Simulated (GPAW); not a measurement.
**1T-CaI2 monolayer in an electric field**

How does 1T-CaI2 monolayer screen a perpendicular field?

Main program and level: GPAW 26.7.0; GPAW, PAW setups; layer in a repeated cell with vacuum, relaxation of atoms and in-plane cell, in the first sound run; inputs show where later runs differ.

## (1) The starting structure

The cell holds 3 atoms: 2 I and 1 Ca. Its edges and angles: a = 4.550 Å, b = 4.550 Å, c = 17.224 Å, α = 90.0°, β = 90.0°, γ = 120.0°. Vacuum lies along c.

## (2) Relaxation

The atoms are relaxed first, since the surface dipole, and with it the work function, follows the positions of the outer layers.

Input file run.py:

```python
import json
import numpy as np
from ase import Atoms
from ase.filters import FrechetCellFilter
from ase.optimize import BFGS
from gpaw import GPAW, PW

slab = Atoms(
    ['I', 'Ca', 'I'],
    positions=[
        [2.27500, 1.31347, 7.00000],
        [0.00000, 0.00000, 8.61180],
        [-0.00000, 2.62694, 10.22359]],
    cell=[[4.55, 0.0, 0.0], [-2.275, 3.94042, 0.0], [0.0, 0.0, 17.2236]],
    pbc=[True, True, True])

slab.calc = GPAW(mode=PW(600), xc='PBE', kpts={'size': (9, 9, 1), 'gamma': True},
                 occupations={'name': 'fermi-dirac', 'width': 0.05}, nbands='160%',
                 convergence={'density': 1e-05}, maxiter=200,
                 symmetry={'tolerance': 1e-3}, txt='slab.txt')
result = {}
# The in-plane cell is free; stress needs a cell that repeats along all three vectors
path = []
opt = BFGS(FrechetCellFilter(slab, mask=[1, 1, 0, 0, 0, 1]), maxstep=0.2)
opt.attach(lambda: path.append((slab.get_potential_energy(), slab.positions.tolist(), slab.get_forces().tolist())))
result['relaxed'] = bool(opt.run(fmax=0.02, steps=45))
result['path'] = path
result['cell'] = slab.cell.tolist()
print('in-plane lattice', slab.cell.cellpar().round(4)[[0, 1, 5]])
energy = slab.get_potential_energy()
fermi = slab.calc.get_fermi_level()
v = slab.calc.get_electrostatic_potential().mean((0, 1)) - fermi
n = slab.calc.get_pseudo_density().mean((0, 1))
L = slab.cell[2, 2]
z = np.arange(len(v)) * L / len(v)
low, high = slab.positions[:, 2].min(), slab.positions[:, 2].max()
below, above = np.interp([low - 4.8, high + 4.8], z, v)
slopes = [np.interp(x, z, np.gradient(v, z)) for x in (low - 4.8, high + 4.8)]
eps = np.array([[slab.calc.get_eigenvalues(k, s) for k in range(len(slab.calc.get_ibz_k_points()))]
                for s in range(slab.calc.get_number_of_spins())]) - fermi
top, bottom = eps[eps < 0].max(), eps[eps > 0].min()
dipole = slab.get_dipole_moment()[2]
print(f'energy {energy:.4f} eV, Fermi level {fermi:.4f} eV, dipole {dipole:.5f} e A')
print(f'potential 4.8 A off the faces, from the Fermi level: lower {below:.4f} eV, upper {above:.4f} eV')
print(f'slope of the potential there: lower {slopes[0]:.5f}, upper {slopes[1]:.5f} eV/A')
print(f'nearest levels on the mesh: {top:.4f} and {bottom:.4f} eV')
print('magnetic moment', round(slab.get_magnetic_moment(), 3))
result.update(energy=energy, fermi=fermi, dipole=dipole, below=below, above=above, slopes=slopes, edges=[top, bottom],
              z=z.tolist(), v=v.tolist(), n=n.tolist(), positions=slab.positions.tolist(),
              forces=slab.get_forces(apply_constraint=False).tolist(), moments=slab.get_magnetic_moments().tolist())
json.dump(result, open('result.json', 'w'))
```

Started as:

```console
$ OMP_NUM_THREADS=1 OPENBLAS_NUM_THREADS=1 python run.py
```

The program printed:

```text
Step          Energy          fmax
BFGS:    0       -9.889931        0.560180
BFGS:    1       -9.903652        0.507588
BFGS:    2       -9.960190        0.125597
BFGS:    3       -9.961452        0.100653
BFGS:    4       -9.962311        0.121048
BFGS:    5       -9.964531        0.145887
BFGS:    6       -9.967895        0.145400
BFGS:    7       -9.971450        0.096919
BFGS:    8       -9.973126        0.032259
BFGS:    9       -9.973423        0.005303
in-plane lattice [  4.5454   4.5454 120.    ]
energy -9.9734 eV, Fermi level -1.6366 eV, dipole 0.00005 e A
potential 4.8 A off the faces, from the Fermi level: lower 4.9359 eV, upper 4.9362 eV
slope of the potential there: lower -0.00017, upper 0.00006 eV/A
nearest levels on the mesh: -1.8138 and 2.1310 eV
magnetic moment 0.0
```

It took 3.6 min on 1 thread of AMD EPYC 9R14 (Zen 4), shared host; peak memory 0.41 GiB.

This step gave:

```
dipole along the normal                    : 5.45e-5 e·Å
levels nearest the Fermi level on the mesh : -1.814, 2.131 eV from the Fermi level
```

Table of electrostatic potential energy of an electron (without an applied field's), less the Fermi level, planar mean by z:

z (Å), electrostatic potential energy of an electron (without an applied field's), less the Fermi level, planar mean (eV) and a bar from the least value:
```
      0.0        4.9 ##############################
      0.5        4.9 ##############################
      1.0        4.9 ##############################
      1.5        4.9 ##############################
      2.0        4.9 ##############################
      2.5        4.9 ##############################
      3.0        4.9 ##############################
      3.5        4.9 ##############################
      4.0        4.9 ##############################
      4.5        4.9 ##############################
      5.0        4.7 ##############################
      5.5        4.1 ############################
      6.0        1.3 #######################
      6.5       -7.0 #######
      7.0      -10.9 
      7.5       -3.3 ##############
      8.0       -2.4 ################
      8.5       -7.3 #######
      9.0       -4.6 ############
      9.5       -1.9 #################
     10.0       -7.4 #######
     10.5      -10.9 
     11.0       -1.6 ##################
     11.5        3.3 ###########################
     12.0        4.6 #############################
     12.5        4.9 ##############################
     13.0        4.9 ##############################
     13.5        4.9 ##############################
     14.0        4.9 ##############################
     14.5        4.9 ##############################
     15.0        4.9 ##############################
     15.5        4.9 ##############################
     16.0        4.9 ##############################
     16.5        4.9 ##############################
     17.0        4.9 ##############################
```

Pseudo valence density, planar mean against z:

z (Å), pseudo valence density, planar mean (e/Å³) and a bar from the least value:
```
     0.00      0.000 
     0.53      0.000 
     0.88      0.000 
     1.41      0.000 
     1.76      0.000 
     2.28      0.000 
     2.81      0.000 
     3.16      0.000 
     3.69      0.000 
     4.22      0.001 
     4.57      0.003 
     5.10      0.013 #
     5.45      0.035 ##
     5.98      0.135 ########
     6.50      0.200 ############
     6.85      0.110 #######
     7.38      0.242 ###############
     7.91      0.201 #############
     8.26      0.354 ######################
     8.79      0.481 ##############################
     9.14      0.252 ################
     9.67      0.220 ##############
    10.19      0.156 ##########
    10.55      0.140 #########
    11.07      0.186 ############
    11.60      0.057 ####
    11.95      0.021 #
    12.48      0.004 
    12.83      0.002 
    13.36      0.000 
    13.88      0.000 
    14.24      0.000 
    14.76      0.000 
    15.29      0.000 
    15.64      0.000 
    16.17      0.000 
    16.52      0.000 
    17.05      0.000
```

The relaxation lowered the energy of the cell by 0.0835 eV (energies extrapolated to zero smearing; the optimiser's log prints free energies). The largest force left on a free atom is 0.0053 eV/Å.

## (3) The slab's potential

With the geometry fixed, the planar mean of the potential gives the vacuum level on each side.

This step: GPAW, PAW setups; slab in vacuum (GPAW 26.7.0).

The cell differs from the one that the last finished run ended in (c 17.224 → 17.537 Å).

Edit run.py of step 2 so:

```diff
@@ -3,4 +3,2 @@
 from ase import Atoms
-from ase.filters import FrechetCellFilter
-from ase.optimize import BFGS
 from gpaw import GPAW, PW
@@ -10,21 +8,14 @@
     positions=[
-        [2.27500, 1.31347, 7.00000],
-        [0.00000, 0.00000, 8.61180],
-        [-0.00000, 2.62694, 10.22359]],
-    cell=[[4.55, 0.0, 0.0], [-2.275, 3.94042, 0.0], [0.0, 0.0, 17.2236]],
-    pbc=[True, True, True])
+        [2.27271, 1.31215, 7.00000],
+        [0.00000, -0.00000, 8.76841],
+        [0.00000, 2.62429, 10.53681]],
+    cell=[[4.54542, 0.0, 0.0], [-2.27271, 3.93645, 0.0], [0.0, 0.0, 17.5368]],
+    pbc=[True, True, False])
 
-slab.calc = GPAW(mode=PW(600), xc='PBE', kpts={'size': (9, 9, 1), 'gamma': True},
+slab.calc = GPAW(mode=PW(400), xc='PBE', kpts={'size': (9, 9, 1), 'gamma': True},
                  occupations={'name': 'fermi-dirac', 'width': 0.05}, nbands='160%',
                  convergence={'density': 1e-05}, maxiter=200,
+                 poissonsolver={'dipolelayer': 'xy'},
                  symmetry={'tolerance': 1e-3}, txt='slab.txt')
 result = {}
-# The in-plane cell is free; stress needs a cell that repeats along all three vectors
-path = []
-opt = BFGS(FrechetCellFilter(slab, mask=[1, 1, 0, 0, 0, 1]), maxstep=0.2)
-opt.attach(lambda: path.append((slab.get_potential_energy(), slab.positions.tolist(), slab.get_forces().tolist())))
-result['relaxed'] = bool(opt.run(fmax=0.02, steps=45))
-result['path'] = path
-result['cell'] = slab.cell.tolist()
-print('in-plane lattice', slab.cell.cellpar().round(4)[[0, 1, 5]])
 energy = slab.get_potential_energy()
```

The program printed:

```text
energy -9.9464 eV, Fermi level -1.0487 eV, dipole 0.00032 e A
potential 4.8 A off the faces, from the Fermi level: lower 4.2900 eV, upper 4.2883 eV
slope of the potential there: lower -0.00012, upper 0.00012 eV/A
nearest levels on the mesh: -2.4606 and 1.4829 eV
magnetic moment 0.0
```

Elapsed: 15 s, on 1 thread; peak memory 0.21 GiB.

Numbers from this step:

- dipole along the normal: 3.19e-4 e·Å
- levels nearest the Fermi level on the mesh: -2.461, 1.483 eV from the Fermi level
- upper work function: 4.288 eV
- lower work function: 4.290 eV
- upper ionisation energy: 6.749 eV

Electrostatic potential energy of an electron (without an applied field's), less the Fermi level, planar mean against z:

```tsv
z (Å)	electrostatic potential energy of an electron (without an applied field's), less the Fermi level, planar mean (eV)
0	4.29
1	4.29
2	4.29
3	4.29
4	4.28
5	4.17
6	1.95
7	-12.3
8	-2.46
9	-6.98
10	-5.52
11	-5.18
12	3.69
13	4.26
14	4.29
15	4.29
16	4.29
17	4.29
```

The pseudo valence density, planar mean oscillates, so the rows of the table below give means over windows of 1.08 Å about each position, cut where the curve ends. Its maxima inside the range that stand out by 2 % of the span (Å: e/Å³): 6.5: 0.219, 7.6: 0.239, 8.9: 0.518, 10.0: 0.239, 11.0: 0.218. Its minima: 6.9: 0.115, 8.0: 0.195, 9.5: 0.195, 10.6: 0.115.

Table of pseudo valence density, planar mean by z; means over each step:

z (Å), pseudo valence density, planar mean (e/Å³) and a bar:
```
     2.70      0.000 
     3.78      0.000 
     4.86      0.006 #
     5.94      0.101 #########
     7.02      0.177 ###############
     8.10      0.276 ########################
     9.18      0.344 ##############################
    10.26      0.183 ################
    11.34      0.140 ############
    12.42      0.013 #
    13.50      0.001 
    14.58      0.000
```

The layer is gapped, so the Fermi level lies somewhere inside the gap, set by smearing and numerics, and these work functions are no property of the material; the band edges below the vacuum level are. The potential is flat to 1.2e-4 eV/Å where it is read, so the vacuum is wide enough.

## (4) Field on

A uniform field along the normal polarises the slab; the atoms stay fixed, so this is the electronic response alone.

Edit run.py of step 3 so:

```diff
@@ -4,2 +4,3 @@
 from gpaw import GPAW, PW
+from gpaw.external import ConstantElectricField
 
@@ -18,2 +19,3 @@
                  poissonsolver={'dipolelayer': 'xy'},
+                 external=ConstantElectricField(-0.2, [0, 0, 1]),
                  symmetry={'tolerance': 1e-3}, txt='slab.txt')
```

The program printed:

```text
energy -9.9564 eV, Fermi level -1.4157 eV, dipole -0.10042 e A
potential 4.8 A off the faces, from the Fermi level: lower 4.1494 eV, upper 5.1649 eV
slope of the potential there: lower -0.00009, upper 0.00016 eV/A
nearest levels on the mesh: -2.0882 and 1.8477 eV
magnetic moment 0.0
```

Elapsed: 41 s, on 1 thread; peak memory 0.31 GiB.

Numbers from this step:

```yaml
dipole_along_the_normal: -0.1004 e·Å
levels_nearest_the_fermi_level_on_the_mesh: -2.088, 1.848 eV from the Fermi level
potential_below_the_slab_the_applied_field_s_own_ramp_left_out: 4.149 eV from the Fermi level
potential_above_the_slab_the_applied_field_s_own_ramp_left_out: 5.165 eV from the Fermi level
```

Electrostatic potential energy of an electron (without an applied field's), less the Fermi level, planar mean against z:

```tsv
z (Å)	electrostatic potential energy of an electron (without an applied field's), less the Fermi level, planar mean (eV)
0.0	4.66
0.5	4.15
1.0	4.15
1.5	4.15
2.0	4.15
2.5	4.15
3.0	4.15
3.5	4.15
4.0	4.14
4.5	4.13
5.0	4.04
5.5	3.64
6.0	1.88
6.5	-4.43
7.0	-12.2
7.5	-5.90
8.0	-2.21
8.5	-6.24
9.0	-6.58
9.5	-2.09
10.0	-4.96
10.5	-11.8
11.0	-4.46
11.5	2.50
12.0	4.54
12.5	5.02
13.0	5.13
13.5	5.16
14.0	5.16
14.5	5.16
15.0	5.16
15.5	5.16
16.0	5.16
16.5	5.16
17.0	5.16
```

Force by atom:

```tsv
atom	x (eV/Å)	y (eV/Å)	z (eV/Å)	size
I1	0.0000	0.0000	0.0499	0.0499
Ca2	0.0000	0.0000	-0.0915	0.0915
I3	0.0000	0.0000	0.0414	0.0414
```

The dipole is now -0.100 e Å, against 3.2e-4 in the run without a field.

## (5) In a field

Edit run.py of step 4 so:

```diff
@@ -19,3 +19,3 @@
                  poissonsolver={'dipolelayer': 'xy'},
-                 external=ConstantElectricField(-0.2, [0, 0, 1]),
+                 external=ConstantElectricField(-0.1, [0, 0, 1]),
                  symmetry={'tolerance': 1e-3}, txt='slab.txt')
```

The program printed:

```text
energy -9.9489 eV, Fermi level -1.4234 eV, dipole -0.05020 e A
potential 4.8 A off the faces, from the Fermi level: lower 4.4102 eV, upper 4.9179 eV
slope of the potential there: lower -0.00010, upper 0.00014 eV/A
nearest levels on the mesh: -2.0846 and 1.8570 eV
magnetic moment 0.0
```

It took 40 s on 1 thread; peak memory 0.31 GiB.

Numbers from this step:

- dipole along the normal: -0.05020 e·Å
- levels nearest the Fermi level on the mesh: -2.085, 1.857 eV from the Fermi level
- potential below the slab, the applied field's own ramp left out: 4.410 eV from the Fermi level
- potential above the slab, the applied field's own ramp left out: 4.918 eV from the Fermi level

The electrostatic potential energy of an electron (without an applied field's), less the Fermi level, planar mean by z:

```tsv
z (Å)	electrostatic potential energy of an electron (without an applied field's), less the Fermi level, planar mean (eV)
0	4.66
1	4.41
2	4.41
3	4.41
4	4.40
5	4.30
6	2.11
7	-12.1
8	-2.14
9	-6.59
10	-5.05
11	-4.63
12	4.30
13	4.89
14	4.92
15	4.92
16	4.92
17	4.92
```

The dipole is now -0.0502 e Å, against 3.2e-4 in the run without a field.

## (6) Field on

Edit run.py of step 5 so:

```diff
@@ -19,3 +19,3 @@
                  poissonsolver={'dipolelayer': 'xy'},
-                 external=ConstantElectricField(-0.1, [0, 0, 1]),
+                 external=ConstantElectricField(-0.05, [0, 0, 1]),
                  symmetry={'tolerance': 1e-3}, txt='slab.txt')
```

The program printed:

```text
energy -9.9470 eV, Fermi level -1.4274 eV, dipole -0.02510 e A
potential 4.8 A off the faces, from the Fermi level: lower 4.5409 eV, upper 4.7948 eV
slope of the potential there: lower -0.00011, upper 0.00013 eV/A
nearest levels on the mesh: -2.0816 and 1.8614 eV
magnetic moment 0.0
```

Wall time 40 s (1 thread); peak memory 0.31 GiB.

The electrostatic potential energy of an electron (without an applied field's), less the Fermi level, planar mean by z:

```tsv
z (Å)	electrostatic potential energy of an electron (without an applied field's), less the Fermi level, planar mean (eV)
0.0	4.67
0.5	4.54
1.0	4.54
1.5	4.54
2.0	4.54
2.5	4.54
3.0	4.54
3.5	4.54
4.0	4.54
4.5	4.51
5.0	4.42
5.5	4.01
6.0	2.22
6.5	-4.14
7.0	-12.0
7.5	-5.74
8.0	-2.11
8.5	-6.20
9.0	-6.59
9.5	-2.16
10.0	-5.09
10.5	-11.9
11.0	-4.71
11.5	2.19
12.0	4.19
12.5	4.66
13.0	4.76
13.5	4.79
14.0	4.79
14.5	4.79
15.0	4.79
15.5	4.79
16.0	4.79
16.5	4.79
17.0	4.79
```

## (7) In a field

Edit run.py of step 6 so:

```diff
@@ -19,3 +19,3 @@
                  poissonsolver={'dipolelayer': 'xy'},
-                 external=ConstantElectricField(-0.05, [0, 0, 1]),
+                 external=ConstantElectricField(0.05, [0, 0, 1]),
                  symmetry={'tolerance': 1e-3}, txt='slab.txt')
```

The program printed:

```text
energy -9.9470 eV, Fermi level -1.4273 eV, dipole 0.02510 e A
potential 4.8 A off the faces, from the Fermi level: lower 4.7948 eV, upper 4.5409 eV
slope of the potential there: lower -0.00013, upper 0.00011 eV/A
nearest levels on the mesh: -2.0817 and 1.8614 eV
magnetic moment 0.0
```

It took 40 s on 1 thread; peak memory 0.31 GiB.

## (8) In a field

Edit run.py of step 7 so:

```diff
@@ -19,3 +19,3 @@
                  poissonsolver={'dipolelayer': 'xy'},
-                 external=ConstantElectricField(0.05, [0, 0, 1]),
+                 external=ConstantElectricField(0.1, [0, 0, 1]),
                  symmetry={'tolerance': 1e-3}, txt='slab.txt')
```

The program printed:

```text
energy -9.9489 eV, Fermi level -1.4233 eV, dipole 0.05021 e A
potential 4.8 A off the faces, from the Fermi level: lower 4.9178 eV, upper 4.4101 eV
slope of the potential there: lower -0.00014, upper 0.00010 eV/A
nearest levels on the mesh: -2.0847 and 1.8569 eV
magnetic moment 0.0
```

It took 40 s on 1 thread; peak memory 0.31 GiB.

The electrostatic potential energy of an electron (without an applied field's), less the Fermi level, planar mean by z:

```tsv
z (Å)	electrostatic potential energy of an electron (without an applied field's), less the Fermi level, planar mean (eV)
0.0	4.66
0.5	4.92
1.0	4.92
1.5	4.92
2.0	4.92
2.5	4.92
3.0	4.92
3.5	4.92
4.0	4.91
4.5	4.89
5.0	4.79
5.5	4.37
6.0	2.55
6.5	-3.87
7.0	-11.8
7.5	-5.60
8.0	-2.03
8.5	-6.18
9.0	-6.62
9.5	-2.24
10.0	-5.24
10.5	-12.2
11.0	-4.99
11.5	1.86
12.0	3.83
12.5	4.28
13.0	4.38
13.5	4.40
14.0	4.41
14.5	4.41
15.0	4.41
15.5	4.41
16.0	4.41
16.5	4.41
17.0	4.41
```

The dipole is now 0.0502 e Å, against 3.2e-4 in the run without a field.

## (9) In a field

Edit run.py of step 8 so:

```diff
@@ -19,3 +19,3 @@
                  poissonsolver={'dipolelayer': 'xy'},
-                 external=ConstantElectricField(0.1, [0, 0, 1]),
+                 external=ConstantElectricField(0.2, [0, 0, 1]),
                  symmetry={'tolerance': 1e-3}, txt='slab.txt')
```

The program printed:

```text
energy -9.9564 eV, Fermi level -1.4155 eV, dipole 0.10043 e A
potential 4.8 A off the faces, from the Fermi level: lower 5.1647 eV, upper 4.1491 eV
slope of the potential there: lower -0.00016, upper 0.00009 eV/A
nearest levels on the mesh: -2.0885 and 1.8475 eV
magnetic moment 0.0
```

It took 40 s on 1 thread; peak memory 0.31 GiB.

(Continued in part 2 of 2.)

[Logs are printed without paths, hosts, clocks, repeated set-up lines and the standing remarks that a program may print on its own settings, such as how far it seeks lower states.]

[Hosts, paths, dates, database ids (printed as entryN), source tags and the programs' standing remarks are cut or masked in the printed files.]
